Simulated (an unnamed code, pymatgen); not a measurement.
# An unknown phase: cell and symmetry from its lines

The list is the powder pattern of one crystalline phase, taken with Mo Kα1 X-rays, λ = 0.7093 Å. It contains Mo, Mn and Al. Its calculated density is 5.06 g/cm³.

Calculated pattern (pymatgen): kinematic powder X-ray diffraction, neutral independent atoms without anomalous dispersion, Lorentz-polarisation factor of an unpolarised beam without monochromator, no thermal factor. Listed are lines of intensity 2 or more between 2° and 30°.

| 2θ (°) | d (Å) | I |
| --- | --- | --- |
| 4.602 | 8.8338 | 2.5 |
| 9.211 | 4.4169 | 19.6 |
| 9.790 | 4.1564 | 9.2 |
| 11.765 | 3.4603 | 37.5 |
| 13.835 | 2.9446 | 11.2 |
| 15.132 | 2.6934 | 3.6 |
| 16.488 | 2.4733 | 3.4 |
| 18.350 | 2.2242 | 100.0 |
| 18.781 | 2.1736 | 70.4 |
| 18.918 | 2.1580 | 42.4 |
| 19.095 | 2.1382 | 37.6 |
| 20.035 | 2.0388 | 7.8 |
| 21.238 | 1.9246 | 4.6 |
| 23.160 | 1.7668 | 4.4 |
| 23.657 | 1.7302 | 5.0 |
| 25.330 | 1.6175 | 2.2 |
| 25.730 | 1.5929 | 16.7 |
| 25.737 | 1.5924 | 8.6 |
| 27.006 | 1.5189 | 29.0 |
| 29.663 | 1.3855 | 2.6 |

**Task.** Index the lines, give the cell and say what the absences tell of the space group.

A cell with orthorhombic axes accounts for every line: 1/d² = h²/a² + k²/b² + l²/c². Least squares over the listed lines gives 1/a² = 0.134637, 1/b² = 0.054682 and 1/c² = 0.003204 Å⁻².

```
2θ (°)  1/d² obs     hkl  1/d² calc
 4.602   0.01282     002    0.01281
 9.211   0.05126     004    0.05126
 9.790   0.05789     011    0.05789
11.765   0.08351     013    0.08352
13.835   0.11533     006    0.11533
15.132   0.13784     101    0.13784
16.488   0.16347     103    0.16347
18.350   0.20214     112    0.20213
18.781   0.21166     017    0.21166
18.918   0.21473     105    0.21473
19.095   0.21873     020    0.21873
20.035   0.24057     114    0.24058
21.238   0.26999     024    0.26999
23.160   0.32037  0 0 10    0.32037
23.657   0.33407     026    0.33406
25.330   0.38219     123    0.38220
25.730   0.39415     109    0.39414
25.737   0.39436     118    0.39436
27.006   0.43347     125    0.43346
29.663   0.52096     033    0.52097
```

Cell: a = 2.7253 Å, b = 4.2764 Å, c = 17.6674 Å; volume 205.9 Å³. The axes may be named in another order, which changes the symbols below.

All indices obey h+k+l=2n, so the lattice is body-centred (I). The space group sets no further condition on zones or rows. Absences alone leave I222, I2_12_12_1, I2mm, Im2m, Imm2 and Immm; intensities must choose among them. The listed lines don't settle it: they also obey conditions that the true group lacks (for one, hk0: k=2n), since the lines that break them are weak, overlapped or out of range. Groups such as I2mb, Im2a, Imma and Immb, each with conditions of its own, can't be excluded from this list.

The cell's mass is ρV/1.6605 = 627 u, which 2 × Mn2Al4Mo (313.74 u each) matches.

The pattern was computed from this structure, Mn2Al4Mo, Immm (no. 71):

| site | atom | x | y | z |
| --- | --- | --- | --- | --- |
| 2d | Mo | 0 | 1/2 | 0 |
| 4i | Mn | 1/2 | 1/2 | 0.2953 |
| 4j | Al | 1/2 | 0 | 0.0726 |
| 4i | Al | 1/2 | 1/2 | 0.1549 |

A made-up structure: cell and coordinates come from a PBEsol relaxation of a made-up starting structure. For this simulation it was changed by hand, without relaxation: all axes are scaled by 1.02.

Measured cost of the runs behind these results (Mn2Al4Mo), all on 4 threads of Arm Neoverse V1, shared host:

| program | run | level | atoms | k-mesh | cutoff | wall time |
| --- | --- | --- | --- | --- | --- | --- |
| pymatgen | X-ray powder pattern | – | – | – | – | 1.5 s |
| unnamed code | cell relaxation | PBEsol, spin-polarised | 7 | 10×10×10 | 420 eV | 6.7 min |

[Logs are printed without paths, hosts, clocks, repeated set-up lines and the standing remarks that a program may print on its own settings, such as how far it seeks lower states.]

[A formula made up here can match a known compound.]
